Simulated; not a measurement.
# AlCu in the L11 ordering: electron–phonon coupling and resistivity, part 3 of 4

Each step names its level of theory.

So far. Step 3 (Relaxing tightly for phonons): The largest force is now zero by symmetry and the largest stress component 0.0084 GPa, small enough for phonons. Step 4 (Phonons by linear response: q 2×2×2, k 6×6×6): Among the solved wavevectors the lowest mode, translations apart, is 95.3 cm⁻¹, so these are real on this k mesh.

The structure was built from a prototype and need not be the compound's stable phase.

**5. Resistivity: q 2×2×2, k 6×6×6, scattering 12×12×12**

Level of this step: DFT PBE, scalar-relativistic, plane waves, PAW.

A first run on coarse meshes.

The input, input.yaml:

```yaml
crystal:
  lattice:
    - [3.6864419633, 1.7177202726, 1.7177202726]
    - [1.7177202726, 3.6864419633, 1.7177202726]
    - [1.7177202726, 1.7177202726, 3.6864419633]
  atoms:
    - { symbol: Al, position: [0.0, 0.0, 0.0] }
    - { symbol: Cu, position: [0.5, 0.5, 0.5] }
kpoints:
  mp_grid: { grid: [6, 6, 6] }
hamiltonian:
  xc: pbe
scf:
  occupations: { method: methfessel_paxton, width: 0.2 }
output:
  eigenvalues: true
phonons:
  method: dfpt
  qmesh: [2, 2, 2]
  temperatures: { t_max: 1000, t_step: 50 }
  qpath:
    path:
      - [[0.0, 0.0, 0.0], [0.5, 0.5, 0.5], [0.80786164, 0.19213836, 0.5]]
      - [[0.5, -0.19213836, 0.19213836], [0.5, 0.0, 0.0], [0.0, 0.0, 0.0], [0.34606918, -0.34606918, 0.0]]
      - [[0.65393082, 0.0, 0.34606918], [0.5, 0.0, 0.5], [0.0, 0.0, 0.0]]
    npoints: 10
  electrical_resistivity:
    mesh: [12, 12, 12]
    temperatures: [20.0, 50.0, 77.0, 100.0, 150.0, 200.0, 300.0, 400.0, 600.0, 800.0]
  electron_occupations: "off"
```

The run is started by

```bash
dft run input.yaml --threads 4 --pin off --max-ram 8192MiB --backend cpu --events-out ev --progress --plain --runs-dir out
```

Numbers of over 12 decimals in the logs are rounded to 6 here.

What it wrote:

```text
[...]
Crystal: 2 atoms, lattice volume = 27.603 Å³
Basis set: ecut = 420 eV, 541 PW (Γ), exchange–correlation on 60×60×60 points (8 copies of the dense FFT grid, shifted against one another)
Bands: 15, of which v1, the nominal top of the filled ones, is band 11 counted from 1 (10 counted from 0)
Symmetry: 12 space group operations
k-points: 32 of 216
[...]
SCF iter   1: F=—  HF=-7162.851621 eV  |F-HF|=—  |Δ(HF+E_count)|=         —  Δρ=3.68e-3  dr2=5.27e-3  ethr=1.77e-3  ⟨swp⟩=4.1  Hψ=2146  notcnv=0
[...]
SCF iter   8: F=-7162.850347 eV  HF=-7162.850347 eV  |F-HF|=9.09e-12  |Δ(HF+E_count)|=  3.59e-10  S|Δr|=    0.00e0  Δρ=1.49e-7  dr2=5.15e-12  ethr=1.00e-12  ⟨swp⟩=4.3  Hψ=2391  notcnv=0
SCF 1 converged in 8 iterations: F = -7162.850347 eV  dr2 = 5.15e-12
[...]
SCF iter   2: F=-7162.850347 eV  HF=-7162.850347 eV  |F-HF|=9.09e-13  |Δ(HF+E_count)|=  1.71e-10  S|Δr|=    0.00e0  Δρ=5.48e-8  dr2=3.59e-13  ethr=1.00e-12  ⟨swp⟩=5.6  Hψ=1900  notcnv=0
SCF 2 converged in 2 iterations: F = -7162.850347 eV  dr2 = 3.59e-13
[...]
SCF iter   1: F=—  HF=-7162.851621 eV  |F-HF|=—  |Δ(HF+E_count)|=         —  Δρ=3.68e-3  dr2=5.27e-3  ethr=1.77e-3  ⟨swp⟩=4.1  Hψ=2146  notcnv=0
[...]
SCF iter   8: F=-7162.850347 eV  HF=-7162.850347 eV  |F-HF|=7.28e-12  |Δ(HF+E_count)|=  3.59e-10  S|Δr|=    0.00e0  Δρ=1.49e-7  dr2=5.17e-12  ethr=1.00e-12  ⟨swp⟩=2.0  Hψ=1464  notcnv=0
SCF 3 converged in 8 iterations: F = -7162.850347 eV  dr2 = 5.17e-12
[...]
SCF converged after 8 iterations
[...]
Free energy (F): -7162.850347 eV
[...]
Internal energy: -7162.846952 eV  (E = F + TS)
E sigma→0 (E₀):  -7162.849499 eV
Entropy (-TS):   -0.003395 eV (-1.698 meV/atom)
Fermi energy:    11.976197 eV
[...]
--- Band table (eV; the first three rows and the last of 32) ---
  k-point 0: bands = [... 7 lower, 8.6900, 9.0134, 9.0134, 9.5145, 12.6593, 25.4865, 25.4865, 25.4983]
  k-point 1: bands = [... 7 lower, 8.5770, 8.8815, 8.9712, 10.5823, 13.3483, 19.5531, 22.8452, 23.8930]
  k-point 2: bands = [... 7 lower, 8.5891, 8.8404, 9.3451, 12.0104, 13.3844, 16.2826, 18.8037, 21.4083]
  k-point 31: bands = [... 7 lower, 8.6879, 8.6879, 9.0379, 9.0379, 20.0012, 22.7238, 24.5042, 24.5042]
[...]
ASR residual: 7.605e-5 → 0.000e0 eV/Å²; symmetrization residual: 2.119e-7 eV/Å²
  ASR residual per site (eV/Å²): 2.05e-5 7.61e-5
  Γ frequencies (cm⁻¹): 0.00 0.00 0.00 169.38 169.38 292.93
--- Phonons (arbitrary-q DFPT): 4 irreducible q on the 2×2×2 mesh ---
[...]
interpolated dispersion: 73 rows × 6 modes
[...]
--- Electrical resistivity: potentials and phonons of a 2×2×2 supercell ---
  scattering by harmonic phonons alone, with no dipole-dipole term; scattering by other electrons, impurities, surfaces and spin disorder is left out, and so is spin–orbit coupling
  the resistivity is that of a variational response, whose dependence on the energy is improved iteratively
  at the Fermi level of each mesh (of a tensor a third of its trace):
           mesh   spin    states/(eV spin)  plasma energy (eV)         λ      λ_tr    ħω_log (meV)
       12×12×12                     0.3140              8.2455    0.2907    0.3078          19.286
          6×6×6                     0.2960              7.8100    0.2688    0.2942          18.881
          3×3×3                     0.3010              8.1853    0.2719    0.3175          18.978
  resistivity on the deck's mesh, µΩ·cm:
     T (K)       trace/3  mesh converged            xx            yy            zz    lowest order   relaxation time
     20.00     8.0702e-3              no     8.0702e-3     8.0702e-3     8.0702e-3       1.6324e-2         9.0515e-3
     50.00     2.2944e-1              no     2.2944e-1     2.2944e-1     2.2944e-1       2.9286e-1         2.1029e-1
     77.00     6.4384e-1              no     6.4384e-1     6.4384e-1     6.4384e-1       7.2647e-1         5.7812e-1
    100.00      1.0785e0              no      1.0785e0      1.0785e0      1.0785e0        1.1655e0         9.7946e-1
    150.00      2.1118e0              no      2.1118e0      2.1118e0      2.1118e0        2.1873e0          1.9664e0
    200.00      3.1437e0              no      3.1437e0      3.1437e0      3.1437e0        3.2077e0          2.9656e0
    300.00      5.1240e0              no      5.1240e0      5.1240e0      5.1240e0        5.1852e0          4.8824e0
    400.00      7.0356e0              no      7.0356e0      7.0356e0      7.0356e0        7.1070e0          6.7269e0
    600.00      1.0780e1              no      1.0780e1      1.0780e1      1.0780e1        1.0882e1          1.0331e1
    800.00      1.4493e1              no      1.4493e1      1.4493e1      1.4493e1        1.4632e1          1.3900e1
  mean free path at 20 K (of a tensor a third of its trace): 13977 nm by what each carries, 10361 by the Fermi surface alone
[...]
the resistivity times a path that all electrons share, by the Fermi surface of the deck's mesh alone (a third of the trace): 8.346e-16 Ω·m²
  not converged in the mesh (λ; λ_tr; the resistivity at 20 K by 23.95 %; the resistivity at 50 K by 17.15 %; the resistivity at 77 K by 16.07 %; the resistivity at 100 K by 15.09 %; the resistivity at 150 K by 13.90 %; the resistivity at 200 K by 13.28 %; the resistivity at 300 K by 12.68 %; the resistivity at 400 K by 12.58 %; the resistivity at 600 K by 12.99 %; the resistivity at 800 K by 13.48 %): between neighb [...]
  vibrations of 8 cells: unjudged by the run; compare a larger repeat
  the changes of the potential over all sites missed a rigid shift's by 0.00 % (the site terms' by 0.04 %)
  between the force constants' wavevectors the phonons are obtained by Fourier interpolation alone: phonons.electron_occupations is off
```

Run time: 48 s. Hardware: 4 threads of Arm Neoverse V2, shared host; peak memory 0.59 GiB; 3 min of CPU time.

Numbers from this step:

| Item | Value |
| --- | --- |
| resistivity at 300 K | 5.124 μΩ cm, mean of the axes |
| coupling constant λ | 0.2907 |
| density of states at the Fermi level | 0.314 states/eV a spin and cell |
| log mean phonon energy ħω_log | 19.29 meV |
| transport coupling constant λ_tr | 0.3078, 0.3078, 0.3078 (xx, yy, zz) |
| Drude plasma energy | 8.245, 8.245, 8.245 eV (xx, yy, zz) |
| resistivity times mean free path | 8.346, 8.346, 8.346 × 10⁻¹⁶ Ω m² (xx, yy, zz) |
| second-moment phonon energy ħω₂ | 24.66 meV, from the broadened α²F curve |
| coupling λ by branch | 0.0704, 0.0497, 0.0253, 0.0271, 0.0536, 0.0647 (branches by rank of frequency) |

Solved on the 2×2×2 mesh alone; all other wavevectors are interpolated. Phonon branches along the path, in cm⁻¹:

```csv
point,branch 1,branch 2,branch 3,branch 4,branch 5,branch 6
Γ,0,0,0,169,169,293
halfway,62,62,109,161,161,279
T,95,95,148,148,169,256
halfway,103,104,157,195,251,263
H2,108,128,151,256,275,290
jump to H0,108,128,151,256,275,290
halfway,102,141,153,248,260,294
L,98,146,156,216,256,304
halfway,81,107,116,190,240,277
Γ,0,0,0,169,169,293
halfway,78,121,125,208,255,274
S0,108,131,150,262,272,288
jump to S2,108,131,150,262,272,288
halfway,109,115,146,239,265,310
F,105,108,145,221,267,318
halfway,77,88,132,194,243,276
Γ,0,0,0,169,169,293
```

The phonon branches as a text plot (rows in cm⁻¹; labels by their first letter):

```
    311 |                                           ******
    298 |*            **   *****      ***          *            *
    285 | **         *  ***     *  ***   ***   ****       *  ***
    272 |   *       ******       **         ***  **  ********
    258 |    *******    **********          *  ******      *
    245 |          *   *   *      *            *    *       *
    232 |         *   *     *              *         *
    219 |            *       ***   *         **       ****   *
    205 |        *  *           *         * *             **
    192 |          *             ** *    * *                ***
    179 |       * *                **** ***                   **
    166 |***  *****                   ***                       *
    152 |   *****  *************                *****
    139 |   *            ****  **            *****   *******
    126 |              **        *          *     **        *
    113 |  *        ******        *        *      ********   *
     99 |     *******     *******  *      **   ***    ******  *
     86 |   **                   ****     *  **            **
     73 | *                        **    * **               ** *
     60 |  *                        **   **                  **
     46 |                            *                        **
     33 | *                          ** **                     **
     20 |*                            * *                       *
      7 |*                             *
         Γ    T        H|H    L        Γ         S|S   F        Γ
```

The Eliashberg function α²F has structure finer than the step of the table below, so its rows give means over 2 meV, whole bins alone (the curve runs from 0.154 to 39.3 meV). Peaks (meV: height): α²F 12.8: 0.200, 18.6: 0.104, 32.8: 0.499, 34.0: 0.261, 35.9: 0.290; α²F tr 12.8: 0.257, 18.6: 0.128, 32.8: 0.477, 34.0: 0.221, 35.9: 0.251.

The Eliashberg function α²F by phonon energy; means over each step:

```csv
phonon energy (meV),α²F,α²F tr
2,2.6e-4,1.7e-4
4,0.00373,0.00260
6,0.0111,0.0107
8,0.0248,0.0283
10,0.0507,0.0639
12,0.146,0.189
14,0.0802,0.101
16,0.0553,0.0645
18,0.0617,0.0733
20,0.0189,0.0219
22,0.0172,0.0176
24,0.0364,0.0378
26,0.0656,0.0705
28,0.0901,0.0896
30,0.0980,0.0949
32,0.258,0.236
34,0.218,0.183
36,0.250,0.210
38,0.129,0.0978
```

The crystal's axes do not lie along x, y and z, so these columns mix them; the principal values at 300 K are 4.82, 4.82 and 5.74 μΩ cm. Resistivity, by row:

```csv
T (K),ρ_xx (μΩ cm),ρ_yy,ρ_zz,"ρ by Ziman's lowest order, mean","ρ by relaxation times, mean",within 2 % of the coarser mesh
20,0.00807,0.00807,0.00807,0.01632,0.009052,no
50,0.2294,0.2294,0.2294,0.2929,0.2103,no
77,0.6438,0.6438,0.6438,0.7265,0.5781,no
100,1.079,1.079,1.079,1.166,0.9795,no
150,2.112,2.112,2.112,2.187,1.966,no
200,3.144,3.144,3.144,3.208,2.966,no
300,5.124,5.124,5.124,5.185,4.882,no
400,7.036,7.036,7.036,7.107,6.727,no
600,10.78,10.78,10.78,10.88,10.33,no
800,14.49,14.49,14.49,14.63,13.9,no
```

Some points of the scattering mesh along the symmetry lines, up to three branches each (those of largest λ), at most 39 rows; the frequencies are those of the scattering step, which can differ from the solved and plainly interpolated ones; single rows converge slowly. Mode couplings:

```csv
q1,q2,q3,branch,ħω (meV),λ_q,half width (meV)
0.1667,0.1667,0.1667,1,5.25,0.163,0.00443
0.1667,0.1667,0.1667,2,5.25,0.163,0.00443
0.1667,0.1667,0.1667,3,9.33,0.021,0.00181
0.3333,0.3333,0.3333,1,9.7,0.119,0.011
0.3333,0.3333,0.3333,2,9.7,0.119,0.011
0.3333,0.3333,0.3333,6,33.44,0.0271,0.0299
0.5,0,0,1,12.2,0.0911,0.0134
0.5,0,0,5,31.8,0.03,0.03
0.5,0,0,6,37.64,0.0969,0.135
0.3333,0,0,1,11.38,0.095,0.0121
0.3333,0,0,5,32.92,0.0816,0.0873
0.3333,0,0,6,34.11,0.082,0.0942
0.1667,0,0,1,7.63,0.228,0.0131
0.1667,0,0,2,9.3,0.0953,0.00813
0.1667,0,0,3,11.04,0.0883,0.0106
0.3333,0,0.3333,1,11.44,0.054,0.00697
0.3333,0,0.3333,5,33.22,0.0609,0.0663
0.3333,0,0.3333,6,35.2,0.0571,0.0698
0.1667,0,0.1667,1,6.89,0.207,0.00968
0.1667,0,0.1667,2,8.18,0.136,0.00897
0.1667,0,0.1667,5,25.26,0.091,0.0573
```

Largest shares of lambda; single rows converge slowly. Strongest modes:

```csv
q1,q2,q3,star,branch,ħω (meV),λ_q,half width (meV)
0,0.08333,0.08333,6,1,3.634,0.4371,0.005693
0,0.08333,0.1667,12,1,6.233,0.189,0.007244
0,0,0.08333,6,1,4.144,0.3658,0.006198
0.08333,0.1667,0.25,12,1,7.69,0.156,0.0091
0,0.08333,0.1667,12,2,8.207,0.1514,0.01006
0,0.08333,-0.1667,12,1,8.161,0.1461,0.009603
0,0.08333,0.25,12,1,9.105,0.1406,0.0115
0.08333,0.1667,-0.08333,12,1,7.995,0.136,0.008574
```

300 K. Table of cumulative share of the conductivity, along x by mean free path:

```csv
mean free path (nm),"cumulative share of the conductivity, along x"
5.62,0.00203
6.31,0.00696
7.08,0.0110
7.94,0.0199
8.91,0.0330
10,0.0593
11.2,0.0928
12.6,0.133
14.1,0.199
15.8,0.368
17.8,0.588
19.9,0.782
22.4,0.906
25.1,0.982
```

Resistivity by mesh:

```csv
mesh,T (K),mean rho (μΩ cm)
12x12x12,20,0.00807
12x12x12,300,5.124
12x12x12,800,14.49
6x6x6,20,0.00676
6x6x6,300,5.436
6x6x6,800,15.25
3x3x3,20,0.002804
3x3x3,300,5.32
3x3x3,800,14.96
```

No LO-TO term; unit eigenvectors of the mass-weighted matrix. The modes at Γ (shares of kinetic energy by element, %):

```csv
mode,frequency (cm⁻¹),symmetry,Al %,Cu %
1,0.0,unnamed,30,70
2,0.0,unnamed,30,70
3,0.0,unnamed,30,70
4,169.4,Eu,70,30
5,169.4,Eu,70,30
6,292.9,A2u,70,30
```

Displacements in mode 5 (169.4 cm⁻¹), the largest set to 1:
```
Al1  1.00 -0.41 -0.59
Cu2 -0.42  0.17  0.25
```

Displacements in mode 6 (292.9 cm⁻¹), the largest set to 1:
```
Al1  1.00  1.00  1.00
Cu2 -0.42 -0.42 -0.42
```

Harmonic. Thermo, by row:

```csv
T (K),F_vib (meV/atom),S (J/mol-atom/K),C_V (J/mol-atom/K)
0,34.07,0,0
50,33.74,2.496,6.061
100,30.65,9.584,14.64
150,23.86,16.47,19.09
200,13.77,22.3,21.31
250,0.91,27.2,22.5
300,-14.29,31.36,23.2
350,-31.5,34.98,23.64
400,-50.47,38.15,23.93
450,-70.99,40.98,24.14
500,-92.9,43.53,24.29
550,-116.1,45.86,24.4
600,-140.4,47.98,24.48
650,-165.8,49.95,24.55
700,-192.1,51.77,24.6
750,-219.4,53.47,24.65
800,-247.5,55.06,24.68
850,-276.4,56.55,24.71
900,-306.1,57.97,24.74
950,-336.5,59.31,24.76
1000,-367.6,60.58,24.78
```

The crystal's axes are tilted against x, y and z, so components by x, y and z mix them. By its own test the run is not converged in the mesh. λ = 0.291 and 5.12 μΩ cm at 300 K. The run's own test puts 13 % between its two finest meshes on the component of the resistivity at 300 K that moves most, so it is not converged.

**6. Electron–phonon run: q 3×3×3, k 9×9×9, scattering 18×18×18**

The next rung changes the q mesh, which sets the reach of the force constants and couplings; the k mesh of the density and its response; the scattering mesh, which samples the Fermi surface.

Edit input.yaml of step 5 so:

```diff
@@ -9,3 +9,3 @@
 kpoints:
-  mp_grid: { grid: [6, 6, 6] }
+  mp_grid: { grid: [9, 9, 9] }
 hamiltonian:
@@ -18,3 +18,3 @@
   method: dfpt
-  qmesh: [2, 2, 2]
+  qmesh: [3, 3, 3]
   temperatures: { t_max: 1000, t_step: 50 }
@@ -27,4 +27,3 @@
   electrical_resistivity:
-    mesh: [12, 12, 12]
+    mesh: [18, 18, 18]
     temperatures: [20.0, 50.0, 77.0, 100.0, 150.0, 200.0, 300.0, 400.0, 600.0, 800.0]
-  electron_occupations: "off"
```

What it wrote:

```text
[the first part of the log is left out]
  E_vxc        = -145.051175  (∫ρ·V_xc dr)
  E_paw        = -2129.311625  (= ΣΔE_a)
  E_vpaw       = -453.807051  (= ΣTr[D̂ρ^β])
  E_aug_tail   = 0.000278  (compensation charges beyond the density's cutoff)
  E_ewald      = -2594.285867
  E_smearing   = -0.001138  (= −TS)
  E_closure    = -0.000000  (closes the sum)
  Σ components = -7162.893925   (vs F -7162.893925, Δ=0.00e0)
--- Band table (eV; the first three rows and the last of 85) ---
  k-point 0: bands = ["-101.1439", "-58.6155", "-58.4402", "-58.4402", "1.2593", "7.4104", "8.7202", "8.7202", "9.0528", "9.0528", "9.5164", "12.6669", "25.4716", "25.4722", "25.4722"]
  k-point 1: bands = ["-101.1436", "-58.6151", "-58.4435", "-58.4410", "1.5885", "7.5444", "8.5452", "8.6912", "8.8128", "9.0288", "10.1636", "12.9619", "21.6318", "23.5727", "25.1376"]
  k-point 2: bands = ["-101.1429", "-58.6142", "-58.4520", "-58.4432", "2.5604", "7.7767", "8.2230", "8.5410", "8.9476", "9.0778", "11.0308", "13.8916", "17.5862", "22.1314", "22.2146"]
  k-point 84: bands = ["-101.1436", "-58.6152", "-58.4435", "-58.4410", "3.1271", "4.6407", "8.2852", "8.6443", "8.8096", "9.0370", "9.0552", "20.0185", "21.4719", "22.9694", "22.9790"]
--- Phonons (Γ-DFPT): 2 representative perturbations + reference (Σ response iterations 9) ---
  ASR residual: 2.085e-5 → 0.000e0 eV/Å²; symmetrization residual: 2.481e-7 eV/Å²
  ASR residual per site (eV/Å²): 2.08e-5 1.20e-5
  Γ frequencies (cm⁻¹): 0.00 0.00 0.00 165.76 165.76 291.97
--- Phonons (arbitrary-q DFPT): 6 irreducible q on the 3×3×3 mesh ---
  q = [0.0000, 0.0000, 0.0000] (star 1, of the zone-centre solve; hermiticity 1.52e-7, symmetrization 2.15e-12): -0.00 0.00 0.00 165.76 165.76 291.97
  q = [0.0000, 0.0000, 0.3333] (star 6, 4 solved perturbations in 2268 linear systems a pass and spin channel, the states on 729 of 729 k-point pairs; hermiticity 4.35e-8, symmetrization 1.56e-12): 86.67 125.73 135.84 199.20 256.90 288.16
  q = [0.0000, 0.3333, 0.3333] (star 6, 4 solved perturbations in 2268 linear systems a pass and spin channel, the states on 729 of 729 k-point pairs; hermiticity 8.95e-8, symmetrization 7.07e-13): 89.84 99.32 143.24 202.46 270.24 302.18
  q = [0.0000, 0.3333, -0.3333] (star 6, 4 solved perturbations in 2196 linear systems a pass and spin channel, the states on 729 of 729 k-point pairs; hermiticity 8.93e-8, symmetrization 1.36e-12): 100.39 122.09 151.92 253.61 301.37 307.97
  q = [0.3333, 0.3333, 0.3333] (star 2, 2 solved perturbations on 405 of 729 k-point pairs; hermiticity 1.29e-8, symmetrization 2.47e-12): 72.44 72.44 144.97 152.60 152.60 290.20
  q = [0.3333, 0.3333, -0.3333] (star 6, 4 solved perturbations in 2268 linear systems a pass and spin channel, the states on 729 of 729 k-point pairs; hermiticity 7.67e-8, symmetrization 2.98e-12): 95.81 100.40 149.50 197.32 258.05 296.79
  sum rule: each row above includes the acoustic sum rule's correction from the zone centre's row sums; it moved no ω² by more than (0.77 cm⁻¹)²
  mesh force constants: q→R imaginary residual 0.00e0; ASR residual 2.085e-5 → 0.000e0 eV/Å²; symmetrization residual 3.553e-15 eV/Å²
  interpolated dispersion: 73 rows × 6 modes
  density of states and harmonic sums: on the 27×27×27 q-mesh, interpolated from the force constants of a 3×3×3 supercell (no non-analytic term)
  largest difference from the sums on the solved wave vectors: F 2.43e-2 eV, S 3.38e-5 and C_V 9.56e-6 eV/K
  zero-point energy: 0.068346 eV/cell   skipped modes (ω ≤ 0): 3   left out of the sums: 2.54e-5 of the cell's modes: C_V's classical limit lies that fraction below 3 k_B per atom; for a crystal, a wire or a layer, F and S can be off by more, and a phonons.interpolated_qmesh denser along its periods is the remedy for the sampling
Error: SIGTERM received: electrical resistivity: cancelled by the caller after 144 completed wavevectors of the electron–phonon scattering
the run failed on this as well: cancelled with checks, solves or products behind the SCF's last iteration cut short or not begun: the result was reported, with what was finished by then. Run again (if it sets checkpoint.write, name a new directory there), the deck makes that work
The harmonic force constants that this run solved are whole in <dir>
```

The job ended after 9 min (4 threads; peak memory 4.6 GiB).

The run was cut off at its time limit.

The program's message: “electrical resistivity: cancelled by the caller after 144 completed wavevectors of the electron–phonon scattering”

The run did not finish in the time allowed, so it gives no couplings or resistivity.

(Continued in part 4 of 4.)

[Logs are printed without paths, hosts, clocks, repeated set-up lines and the standing remarks that a program may print on its own settings, such as how far it seeks lower states.]

[Hosts, paths, dates, database ids (printed as entryN), source tags and the programs' standing remarks are cut or masked in the printed files.]
